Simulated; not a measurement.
Records of electronic-structure calculations.

## Random rock-salt alloy of CaS and PbS (64 atoms): cost and accuracy of settings

The cell holds 64 atoms: 12 Pb, 32 S and 20 Ca. Cell: a = 11.565 Å, b = 11.565 Å, c = 11.565 Å, α = 90.0°, β = 90.0°, γ = 90.0°. It derives from CaS (rock-salt) and PbS, repeated 2×2×2. rock-salt CaS, 2 x 2 x 2 conventional cells, 12 of 32 Ca sites given to Pb at random (x = 0.375), lattice by Vegard's rule (a = 5.782 A); not relaxed, displaced by a Gaussian of 0.02 A.

```
method                                           : Kohn-Sham DFT, PBE, PAW (set soft_2), plane waves (and 1 further level or step)
program                                          : unnamed code
settings of one run                              : cutoff 420 eV, 1×1×1 k-mesh, Gaussian occupations, smearing width 0.025 eV
cost                                             : 6 runs, 4.2 min in all on 4 threads of Arm Neoverse V2, shared host (the runs of this entry)
notes                                            : One k-point samples the zone, so gaps and level spacings can miss the band edges. Between filled and empty levels lie 1.82 eV (at Γ alone); a semilocal functional narrows such gaps, while the missing spin–orbit coupling widens them for these heavy elements, so the errors pull opposite ways. The geometry was built by rule, was displaced at random and isn’t relaxed at this level: its force components are 0.28 eV/Å r.m.s. The host structure and its lattice constant were typed by rule, without a check against the phase diagram. Only the Γ point is sampled in the main run, in a cell whose shortest periodic width is 12 Å. [rest of the remark cut]
free energy per atom                             : -3252.7553 eV/atom
density                                          : 4.631 g/cm³
pressure                                         : 2.346 GPa
r.m.s. force component                           : 0.2823 eV/Å
spacing of highest filled and lowest empty level : 1.823 eV
wall time of the 6 DFT runs                      : 4.2 min
```

Tightening the reference moves its forces by 0.024 % with a cutoff of 500 eV, 14 % with the k-mesh 2×2×2 and 0.0066 % with the preset high at the same cutoff, so it isn't converged in k-sampling. The change to dispersion D3(BJ)+ATM moves the forces by 1.3 meV/Å r.m.s. (0.46 %).

[Logs are printed without paths, hosts, clocks, repeated set-up lines and the standing remarks that a program may print on its own settings, such as how far it seeks lower states.]

[Hosts, paths, dates, database ids (printed as entryN), source tags and the programs' standing remarks are cut or masked in the printed files.]
